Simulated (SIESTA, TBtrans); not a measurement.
## 1,2-ethanedithiolate between adatoms on two Al(111) faces, 3 x 3 cell: electron transport

Aim: how much does the transmission of 1,2-ethanedithiolate between adatoms on two Al(111) faces, 3 x 3 cell hang on the level of theory, and what does each level cost? The current runs along the third cell vector; the first and last atoms are layers of the leads.

Calculated with SIESTA 5.4.2 and TBtrans 5.4.2; PBE, numerical atomic orbitals (DZP), PseudoDojo norm-conserving files converted to PSML; other levels are named step by step, in the first sound run; inputs show where later runs differ.

## Step 1: Set-up

The cell holds 82 atoms: 74 Al, 2 S, 4 H and 2 C. Its edges and angles: a = 8.570 Å, b = 8.570 Å, c = 28.264 Å, α = 90.0°, β = 90.0°, γ = 60.0°. Regions: left electrode layer, 27 atoms (27 Al); scattering region, 28 atoms (20 Al, 2 S, 4 H and 2 C); right electrode layer, 27 atoms (27 Al). The structure's axis is c.

As a file:

```xyz
82
Lattice="8.5701 0.0000 0.0000 4.2851 7.4220 0.0000 0.0000 0.0000 28.2644" Properties=species:S:1:pos:R:3 pbc="T T T"
Al    0.0000    0.0000    1.1662
Al    1.4284    2.4740    1.1662
Al    2.8567    4.9480    1.1662
Al    2.8567    0.0000    1.1662
Al    4.2851    2.4740    1.1662
Al    5.7134    4.9480    1.1662
Al    5.7134    0.0000    1.1662
Al    7.1418    2.4740    1.1662
Al    8.5701    4.9480    1.1662
Al    1.4284    0.8247    3.4987
Al    2.8567    3.2986    3.4987
Al    4.2851    5.7726    3.4987
Al    4.2851    0.8247    3.4987
Al    5.7134    3.2986    3.4987
Al    7.1418    5.7726    3.4987
Al    7.1418    0.8247    3.4987
Al    8.5701    3.2986    3.4987
Al    9.9985    5.7726    3.4987
Al    2.8567    1.6493    5.8312
Al    4.2851    4.1233    5.8312
Al    5.7134    6.5973    5.8312
Al    5.7134    1.6493    5.8312
Al    7.1418    4.1233    5.8312
Al    8.5701    6.5973    5.8312
Al    8.5701    1.6493    5.8312
Al    9.9985    4.1233    5.8312
Al   11.4268    6.5973    5.8312
Al    4.2851    2.4740    7.9305
S     4.5804    3.4858    9.8615
H     5.6813    1.9793   11.3648
H     3.2266    1.4026   11.4708
C     4.9227    2.7583   11.4941
C     3.6474    2.1896   12.1053
H     5.3435    3.5454   12.1287
H     2.8888    2.9687   12.2347
S     3.9897    1.4621   13.7379
Al    4.2851    2.4740   15.6690
Al    1.4284    0.8247   17.7682
Al    2.8567    3.2986   17.7682
Al    4.2851    5.7726   17.7682
Al    4.2851    0.8247   17.7682
Al    5.7134    3.2986   17.7682
Al    7.1418    5.7726   17.7682
Al    7.1418    0.8247   17.7682
Al    8.5701    3.2986   17.7682
Al    9.9985    5.7726   17.7682
Al    2.8567    1.6493   20.1007
Al    4.2851    4.1233   20.1007
Al    5.7134    6.5973   20.1007
Al    5.7134    1.6493   20.1007
Al    7.1418    4.1233   20.1007
Al    8.5701    6.5973   20.1007
Al    8.5701    1.6493   20.1007
Al    9.9985    4.1233   20.1007
Al   11.4268    6.5973   20.1007
Al    0.0000    0.0000   22.4332
Al    1.4284    2.4740   22.4332
Al    2.8567    4.9480   22.4332
Al    2.8567    0.0000   22.4332
Al    4.2851    2.4740   22.4332
Al    5.7134    4.9480   22.4332
Al    5.7134    0.0000   22.4332
Al    7.1418    2.4740   22.4332
Al    8.5701    4.9480   22.4332
Al    1.4284    0.8247   24.7657
Al    2.8567    3.2986   24.7657
Al    4.2851    5.7726   24.7657
Al    4.2851    0.8247   24.7657
Al    5.7134    3.2986   24.7657
Al    7.1418    5.7726   24.7657
Al    7.1418    0.8247   24.7657
Al    8.5701    3.2986   24.7657
Al    9.9985    5.7726   24.7657
Al    2.8567    1.6493   27.0982
Al    4.2851    4.1233   27.0982
Al    5.7134    6.5973   27.0982
Al    5.7134    1.6493   27.0982
Al    7.1418    4.1233   27.0982
Al    8.5701    6.5973   27.0982
Al    8.5701    1.6493   27.0982
Al    9.9985    4.1233   27.0982
Al   11.4268    6.5973   27.0982
```

## Step 2: One principal layer of the lead

First the electrode alone: a periodic run of one principal layer, saved for the self-energies. Its Fermi level is the reference for all that follows.

ELEC.fdf reads:

```
SystemLabel ELEC
NumberOfAtoms 27
NumberOfSpecies 4
%block ChemicalSpeciesLabel
  1 13 Al
  2 16 S
  3 1 H
  4 6 C
%endblock ChemicalSpeciesLabel
LatticeConstant 1.0 Ang
%block LatticeVectors
  8.570134 0.000000 0.000000
  4.285067 7.421954 0.000000
  0.000000 0.000000 6.997485
%endblock LatticeVectors
AtomicCoordinatesFormat Ang
%block AtomicCoordinatesAndAtomicSpecies
  0.000000 0.000000 1.166248 1
  1.428356 2.473985 1.166248 1
  2.856711 4.947969 1.166248 1
  2.856711 0.000000 1.166248 1
  4.285067 2.473985 1.166248 1
  5.713423 4.947969 1.166248 1
  5.713423 0.000000 1.166248 1
  7.141778 2.473985 1.166248 1
  8.570134 4.947969 1.166248 1
  1.428356 0.824662 3.498743 1
  2.856711 3.298646 3.498743 1
  4.285067 5.772631 3.498743 1
  4.285067 0.824662 3.498743 1
  5.713423 3.298646 3.498743 1
  7.141778 5.772631 3.498743 1
  7.141778 0.824662 3.498743 1
  8.570134 3.298646 3.498743 1
  9.998490 5.772631 3.498743 1
  2.856711 1.649323 5.831238 1
  4.285067 4.123308 5.831238 1
  5.713423 6.597292 5.831238 1
  5.713423 1.649323 5.831238 1
  7.141778 4.123308 5.831238 1
  8.570134 6.597292 5.831238 1
  8.570134 1.649323 5.831238 1
  9.998490 4.123308 5.831238 1
  11.426846 6.597292 5.831238 1
%endblock AtomicCoordinatesAndAtomicSpecies
XC.Functional GGA
XC.Authors PBE
PAO.BasisSize DZP
PAO.EnergyShift 0.01 Ry
PAO.SplitNorm 0.15
Mesh.Cutoff 250 Ry
ElectronicTemperature 300 K
Spin non-polarized
MaxSCFIterations 200
SCF.MustConverge true
SCF.DM.Tolerance 0.0001
SCF.H.Tolerance 0.001 eV
SCF.Mixer.Method Pulay
SCF.Mixer.Weight 0.05
SCF.Mixer.History 10
WriteMullikenPop 1
%block kgrid.MonkhorstPack
  4 0 0 0.0
  0 4 0 0.0
  0 0 14 0.0
%endblock kgrid.MonkhorstPack
Diag.ParallelOverK true
TS.HS.Save true
TS.DE.Save true
```

Launch:

```console
$ OMP_NUM_THREADS=1 mpirun -n 4 siesta ELEC.fdf > dzp.lead.out
```

Log:

```text
[set-up: chosen lines alone; mixer, timer, moment and ruler lines and repeats of a warning are left out throughout]
                           *  WELCOME TO SIESTA  *
reinit: Reading from file ELEC.fdf
reinit: System Label: ELEC
%block PAO.Basis                 # Define Basis set
# WARNING: This information might be incomplete!
Al                    2                    # Species label, number of l-shells
 n=3   0   2                         # n, l, Nzeta
   6.130      4.449
   1.000      1.000
 n=3   1   2 P   1                   # n, l, Nzeta, Polarization, NzetaPol
   7.969      5.883
   1.000      1.000
S                     2                    # Species label, number of l-shells
 n=3   0   2                         # n, l, Nzeta
   4.449      3.085
   1.000      1.000
 n=3   1   2 P   1                   # n, l, Nzeta, Polarization, NzetaPol
   5.501      3.851
   1.000      1.000
H                     1                    # Species label, number of l-shells
 n=1   0   2 P   1                   # n, l, Nzeta, Polarization, NzetaPol
   5.233      3.529
   1.000      1.000
C                     2                    # Species label, number of l-shells
 n=2   0   2                         # n, l, Nzeta
   4.484      3.048
   1.000      1.000
 n=2   1   2 P   1                   # n, l, Nzeta, Polarization, NzetaPol
   5.436      3.692
   1.000      1.000
%endblock PAO.Basis
siesta: System type = bulk
initatomlists: Number of atoms, orbitals, and projectors:     27   351   486
redata: Spin configuration                          = none
redata: Mesh Cutoff                                 =   250.0000 Ry
redata: Max. number of SCF Iter                     =      200
Total number of electrons:    81.000000
siesta: k-grid: Number of k-points = 124
Attempting to read DM from file... Failed...
InitMesh: MESH = 72 x 72 x 72 = 373248
InitMesh: Mesh cutoff (required, used) =   250.000   260.094 Ry
[...]
iscf     Eharris(eV)        E_KS(eV)     FreeEng(eV)     dDmax    Ef(eV) dHmax(eV)
   scf:    1    -1623.557224    -1700.601497    -1700.622582  1.646963 -4.659080  0.067453
   scf:    2    -1700.607585    -1700.604543    -1700.625588  0.001815 -4.660932  0.063900
   scf:    3    -1700.657862    -1700.631832    -1700.652139  0.031137 -4.695074  0.000674
   scf:    4    -1700.631819    -1700.631825    -1700.652141  0.000165 -4.694970  0.000379
   scf:    5    -1700.631820    -1700.631823    -1700.652142  0.000047 -4.695110  0.000053
SCF Convergence by DM+H criterion
max |DM_out - DM_in|         :     0.0000470320
max |H_out - H_in|      (eV) :     0.0000531692
SCF cycle converged after 5 iterations
[...]
siesta: E_KS(eV) =            -1700.6318
[...]
Max    0.000020    constrained
[...]
siesta: Final energy (eV):
siesta:  Band Struct. =    -738.589939
siesta:       Kinetic =     623.698105
siesta:       Hartree =       2.572968
siesta:         Edftu =       0.000000
siesta:       Eso     =       0.000000
siesta:    Ext. field =       0.000000
siesta:         Exch. =    -678.905535
siesta:         Corr. =    -116.845313
siesta:     Bulk bias =       0.000000
siesta:   Exch.-corr. =    -795.750847
siesta:  Ion-electron =    -570.476854
siesta:       Ion-ion =    -960.675194
siesta:       Ekinion =       0.000000
siesta: D3 dispersion =       0.000000
siesta:         Total =   -1700.631823
siesta:         Fermi =      -4.695110
[...]
WARNING: BASIS_ENTHALPY and BASIS_HARRIS_ENTHALPY files are deprecated. They will be removed in future releases.
[...]
Mulliken Atomic Populations:
Atom #   charge [q] valence [e]  Species
     1     0.000001    2.999999  Al
     2    -0.000001    3.000001  Al
     3    -0.000001    3.000001  Al
     4     0.000002    2.999998  Al
     5    -0.000000    3.000000  Al
     6    -0.000001    3.000001  Al
     7     0.000002    2.999998  Al
     8    -0.000001    3.000001  Al
     9     0.000000    3.000000  Al
    10     0.000000    3.000000  Al
    11    -0.000001    3.000001  Al
    12     0.000000    3.000000  Al
    13     0.000001    2.999999  Al
    14    -0.000001    3.000001  Al
    15     0.000000    3.000000  Al
    16     0.000001    2.999999  Al
    17    -0.000001    3.000001  Al
    18     0.000001    2.999999  Al
    19     0.000000    3.000000  Al
    20    -0.000002    3.000002  Al
    21    -0.000000    3.000000  Al
    22     0.000000    3.000000  Al
    23    -0.000001    3.000001  Al
    24     0.000002    2.999998  Al
    25     0.000000    3.000000  Al
    26    -0.000001    3.000001  Al
    27     0.000000    3.000000  Al
--------------------
 Total    -0.000000
[...]
Job completed
Job completed
```

Elapsed: 65 s, on 4 MPI ranks of Arm Neoverse V1, shared host; peak memory 1.5 GiB.

Numbers from this step:

- free energy: -1700.6521 eV
- Fermi energy: -4.695 eV
- orbitals: 351
- largest coupling past the next principal layer: 1.08e-7 eV

SIESTA lists orbital radii in bohr. The longest on the lead's atoms, 7.97 bohr, is 4.22 Å, so two such orbitals overlap up to 8.43 Å; the nearest atoms of layers two apart are 9.47 Å apart. The projectors of the pseudopotentials let the Hamiltonian reach a little farther than the overlap.

The open system couples each principal layer to its neighbours alone. The stored Hamiltonian's elements past the next layer are 1.1e-7 eV at most, small enough to leave out.

## Step 3: The junction at zero bias, case PBE, DZP

This step: PBE, numerical atomic orbitals (DZP), PseudoDojo norm-conserving files converted to PSML; periodic run of the junction (SIESTA 5.4.2).

The junction runs as a periodic cell, and its Hamiltonian is saved for the transmission.

DEV.fdf reads:

```
SystemLabel DEV
NumberOfAtoms 82
NumberOfSpecies 4
%block ChemicalSpeciesLabel
  1 13 Al
  2 16 S
  3 1 H
  4 6 C
%endblock ChemicalSpeciesLabel
LatticeConstant 1.0 Ang
%block LatticeVectors
  8.570134 0.000000 0.000000
  4.285067 7.421954 0.000000
  0.000000 0.000000 28.264430
%endblock LatticeVectors
AtomicCoordinatesFormat Ang
%block AtomicCoordinatesAndAtomicSpecies
  0.000000 0.000000 1.166248 1
  1.428356 2.473985 1.166248 1
  2.856711 4.947969 1.166248 1
  2.856711 0.000000 1.166248 1
  4.285067 2.473985 1.166248 1
  5.713423 4.947969 1.166248 1
  5.713423 0.000000 1.166248 1
  7.141778 2.473985 1.166248 1
  8.570134 4.947969 1.166248 1
  1.428356 0.824662 3.498743 1
  2.856711 3.298646 3.498743 1
  4.285067 5.772631 3.498743 1
  4.285067 0.824662 3.498743 1
  5.713423 3.298646 3.498743 1
  7.141778 5.772631 3.498743 1
  7.141778 0.824662 3.498743 1
  8.570134 3.298646 3.498743 1
  9.998490 5.772631 3.498743 1
  2.856711 1.649323 5.831238 1
  4.285067 4.123308 5.831238 1
  5.713423 6.597292 5.831238 1
  5.713423 1.649323 5.831238 1
  7.141778 4.123308 5.831238 1
  8.570134 6.597292 5.831238 1
  8.570134 1.649323 5.831238 1
  9.998490 4.123308 5.831238 1
  11.426846 6.597292 5.831238 1
  4.285067 2.473985 7.930483 1
  4.580404 3.485835 9.861516 2
  5.681321 1.979280 11.364782 3
  3.226616 1.402560 11.470779 3
  4.922705 2.758339 11.494129 4
  3.647426 2.189638 12.105310 4
  5.343514 3.545418 12.128660 3
  2.888812 2.968698 12.234659 3
  3.989727 1.462138 13.737922 2
  4.285067 2.473985 15.668956 1
  1.428356 0.824662 17.768202 1
  2.856711 3.298646 17.768202 1
  4.285067 5.772631 17.768202 1
  4.285067 0.824662 17.768202 1
  5.713423 3.298646 17.768202 1
  7.141778 5.772631 17.768202 1
  7.141778 0.824662 17.768202 1
  8.570134 3.298646 17.768202 1
  9.998490 5.772631 17.768202 1
  2.856711 1.649323 20.100697 1
  4.285067 4.123308 20.100697 1
  5.713423 6.597292 20.100697 1
  5.713423 1.649323 20.100697 1
  7.141778 4.123308 20.100697 1
  8.570134 6.597292 20.100697 1
  8.570134 1.649323 20.100697 1
  9.998490 4.123308 20.100697 1
  11.426846 6.597292 20.100697 1
  0.000000 0.000000 22.433192 1
  1.428356 2.473985 22.433192 1
  2.856711 4.947969 22.433192 1
  2.856711 0.000000 22.433192 1
  4.285067 2.473985 22.433192 1
  5.713423 4.947969 22.433192 1
  5.713423 0.000000 22.433192 1
  7.141778 2.473985 22.433192 1
  8.570134 4.947969 22.433192 1
  1.428356 0.824662 24.765687 1
  2.856711 3.298646 24.765687 1
  4.285067 5.772631 24.765687 1
  4.285067 0.824662 24.765687 1
  5.713423 3.298646 24.765687 1
  7.141778 5.772631 24.765687 1
  7.141778 0.824662 24.765687 1
  8.570134 3.298646 24.765687 1
  9.998490 5.772631 24.765687 1
  2.856711 1.649323 27.098182 1
  4.285067 4.123308 27.098182 1
  5.713423 6.597292 27.098182 1
  5.713423 1.649323 27.098182 1
  7.141778 4.123308 27.098182 1
  8.570134 6.597292 27.098182 1
  8.570134 1.649323 27.098182 1
  9.998490 4.123308 27.098182 1
  11.426846 6.597292 27.098182 1
%endblock AtomicCoordinatesAndAtomicSpecies
XC.Functional GGA
XC.Authors PBE
PAO.BasisSize DZP
PAO.EnergyShift 0.01 Ry
PAO.SplitNorm 0.15
Mesh.Cutoff 250 Ry
ElectronicTemperature 300 K
Spin non-polarized
MaxSCFIterations 200
SCF.MustConverge true
SCF.DM.Tolerance 0.0001
SCF.H.Tolerance 0.001 eV
SCF.Mixer.Method Pulay
SCF.Mixer.Weight 0.05
SCF.Mixer.History 10
WriteMullikenPop 1
%block kgrid.MonkhorstPack
  4 0 0 0.0
  0 4 0 0.0
  0 0 2 0.0
%endblock kgrid.MonkhorstPack
%block TS.Elecs
  Left
  Right
%endblock TS.Elecs
%block TS.Elec.Left
  HS ELEC.TSHS
  DM-init bulk
  chemical-potential Left
  semi-inf-direction -A3
  electrode-position 1
  bulk true
  Eta 0.0001 eV
  Out-of-core false
  tbt.Out-of-core false
%endblock TS.Elec.Left
%block TS.Elec.Right
  HS ELEC.TSHS
  DM-init bulk
  chemical-potential Right
  semi-inf-direction +A3
  electrode-position end -1
  bulk true
  Eta 0.0001 eV
  Out-of-core false
  tbt.Out-of-core false
%endblock TS.Elec.Right
%block TS.ChemPots
  Left
  Right
%endblock TS.ChemPots
%block TS.ChemPot.Left
  mu V/2
  contour.eq
    begin
      C-Left
      T-Left
    end
%endblock TS.ChemPot.Left
%block TS.Contour.C-Left
  part circle
  from -40.0 eV + V/2 to -10 kT + V/2
  points 25
  method g-legendre
%endblock TS.Contour.C-Left
%block TS.Contour.T-Left
  part tail
  from prev to inf
  points 10
  method g-fermi
%endblock TS.Contour.T-Left
%block TS.ChemPot.Right
  mu -V/2
  contour.eq
    begin
      C-Right
      T-Right
    end
%endblock TS.ChemPot.Right
%block TS.Contour.C-Right
  part circle
  from -40.0 eV - V/2 to -10 kT - V/2
  points 25
  method g-legendre
%endblock TS.Contour.C-Right
%block TS.Contour.T-Right
  part tail
  from prev to inf
  points 10
  method g-fermi
%endblock TS.Contour.T-Right
TS.Elecs.Neglect.Principal true
TS.Contours.Eq.Pole 2.5 eV
%block TS.Contours.nEq
  neq
%endblock TS.Contours.nEq
%block TS.Contour.nEq.neq
  part line
  from -|V|/2 - 5 kT to |V|/2 + 5 kT
  delta 0.02 eV
  method mid-rule
%endblock TS.Contour.nEq.neq
SaveElectrostaticPotential true
DM.UseSaveDM true
SolutionMethod diagon
TS.HS.Save true
```

Launch:

```console
$ OMP_NUM_THREADS=1 mpirun -n 4 siesta DEV.fdf > dzp.scf0.out
```

Log:

```text
[set-up: chosen lines alone; mixer, timer, moment and ruler lines and repeats of a warning are left out throughout]
                           *  WELCOME TO SIESTA  *
reinit: Reading from file DEV.fdf
reinit: System Label: DEV
# WARNING: This information might be incomplete!
siesta: System type = bulk
initatomlists: Number of atoms, orbitals, and projectors:     82  1034  1404
redata: Spin configuration                          = none
redata: Mesh Cutoff                                 =   250.0000 Ry
redata: Max. number of SCF Iter                     =      200
Total number of electrons:   246.000000
siesta: k-grid: Number of k-points = 23
Attempting to read DM from file... Failed...
InitMesh: MESH = 72 x 72 x 270 = 1399680
InitMesh: Mesh cutoff (required, used) =   250.000   252.202 Ry
[...]
iscf     Eharris(eV)        E_KS(eV)     FreeEng(eV)     dDmax    Ef(eV) dHmax(eV)
   scf:    1    -5425.895796    -5631.739788    -5631.800303  1.896707 -4.603803  8.666083
   scf:    2    -5581.948424    -5629.224727    -5629.294940  0.035168 -4.463216 10.843256
   scf:    3    -5642.457645    -5643.131048    -5643.186091  0.013142 -4.511605  3.371025
   scf:    4    -5644.205133    -5643.794060    -5643.846126  0.015964 -4.480036  3.420984
   scf:    5    -5644.535763    -5644.388676    -5644.439210  0.044963 -4.457433  0.587501
   scf:    6    -5644.469733    -5644.448473    -5644.499635  0.002634 -4.454936  0.681367
   scf:    7    -5644.197282    -5644.396407    -5644.449389  0.006331 -4.449928  1.060495
   scf:    8    -5644.469514    -5644.519934    -5644.572526  0.005726 -4.453539  0.320486
   scf:    9    -5644.506910    -5644.520766    -5644.573268  0.007261 -4.443558  0.465282
   scf:   10    -5644.555085    -5644.549064    -5644.602313  0.000923 -4.444255  0.073802
   scf:   11    -5644.551909    -5644.551098    -5644.604567  0.002055 -4.444995  0.051797
   scf:   12    -5644.547236    -5644.550488    -5644.603915  0.001214 -4.446213  0.113732
   scf:   13    -5644.552453    -5644.551944    -5644.605446  0.000432 -4.445479  0.026487
   scf:   14    -5644.552212    -5644.552108    -5644.605651  0.000790 -4.444487  0.005605
   scf:   15    -5644.552119    -5644.552114    -5644.605663  0.000103 -4.444377  0.004282
   scf:   16    -5644.552130    -5644.552122    -5644.605683  0.000258 -4.444126  0.002117
   scf:   17    -5644.552123    -5644.552123    -5644.605688  0.000086 -4.444040  0.001942
   scf:   18    -5644.552124    -5644.552123    -5644.605690  0.000088 -4.443956  0.001515
   scf:   19    -5644.552116    -5644.552120    -5644.605692  0.000084 -4.443866  0.000299
SCF Convergence by DM+H criterion
max |DM_out - DM_in|         :     0.0000842880
max |H_out - H_in|      (eV) :     0.0002986106
SCF cycle converged after 19 iterations
[...]
siesta: E_KS(eV) =            -5644.5521
[...]
Max    1.071360    constrained
[...]
siesta: Final energy (eV):
siesta:  Band Struct. =   -2224.399559
siesta:       Kinetic =    2173.735584
siesta:       Hartree =    9764.642706
siesta:         Edftu =       0.000000
siesta:       Eso     =       0.000000
siesta:    Ext. field =       0.000000
siesta:         Exch. =   -2147.601300
siesta:         Corr. =    -341.410618
siesta:     Bulk bias =       0.000000
siesta:   Exch.-corr. =   -2489.011918
siesta:  Ion-electron =  -21427.482224
siesta:       Ion-ion =    6333.563732
siesta:       Ekinion =       0.000000
siesta: D3 dispersion =       0.000000
siesta:         Total =   -5644.552120
siesta:         Fermi =      -4.443866
[...]
WARNING: BASIS_ENTHALPY and BASIS_HARRIS_ENTHALPY files are deprecated. They will be removed in future releases.
[...]
dhscf: Vacuum level (max, mean) =   -0.410834   -0.632351 eV
[...]
Job completed
Job completed
```

The job ended after 13 min (4 MPI ranks; peak memory 2.3 GiB).

Numbers from this step:

```yaml
free_energy: -5644.6057 eV
fermi_energy: -4.444 eV
orbitals: 1034
lead_step: 0.3662 eV
```

This run is periodic; the leads' self-energies come in only at the next step. Counted from each run's Fermi level, the end layer's on-site energies lie 0.37 eV from those of the bulk electrode, which is much: features of T(E) can be displaced by as much. The largest force on an atom between the electrode layers is 1.1 eV/Å, so this geometry lies well off its minimum at this level.

[end of part 1 of 2]

[Logs are printed without paths, hosts, clocks, repeated set-up lines and the standing remarks that a program may print on its own settings, such as how far it seeks lower states.]

[Hosts, paths, dates, database ids (printed as entryN), source tags and the programs' standing remarks are cut or masked in the printed files.]

[The hand estimate by Mott's formula is printed only where it lies within 25 % of the full integral.]
